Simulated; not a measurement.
Records of electronic-structure calculations.

```xyz
8
Lattice="4.995 0.000 0.258 0.000 4.422 0.000 -0.433 0.000 7.361" Properties=species:S:1:pos:R:3 pbc="T T T" subject="CsH2C, from a guessed structure to a relaxed one" method="DFT, PBE, plane-wave PAW, files of the set soft_1, scalar-relativistic, no spin, cell and ions relaxed at zero pressure; PAW set soft_1" program="unnamed code" settings="cutoff 420 eV, 6×6×4 k-mesh, Fermi-Dirac occupations, smearing width 0.05 eV, PAW set soft 1" cost="1 run, 14 s in all on 4 threads of AMD EPYC 9B45 (Zen 5), shared host (the runs of this entry)" notes="Spin-orbit coupling is left out, which can matter for elements this heavy." space_group_relaxed="P2_1/m" conventional_cell="a = 5.002, b = 4.422, c = 7.373 Å; α = 90.0°, β = 90.4°, γ = 90.0°" volume_per_atom="20.39 Å³ (guess 18.04)"
Cs    3.449    3.317    5.370
Cs    1.112    1.106    2.248
C     3.629    3.317    1.988
C     0.932    1.106    5.631
H     0.895    1.970    6.348
H     3.667    4.181    1.271
H     3.667    2.452    1.271
H     0.895    0.241    6.348
```

[Logs are printed without paths, hosts, clocks, repeated set-up lines and the standing remarks that a program may print on its own settings, such as how far it seeks lower states.]

[Hosts, paths, dates, database ids (printed as entryN), source tags and the programs' standing remarks are cut or masked in the printed files.]
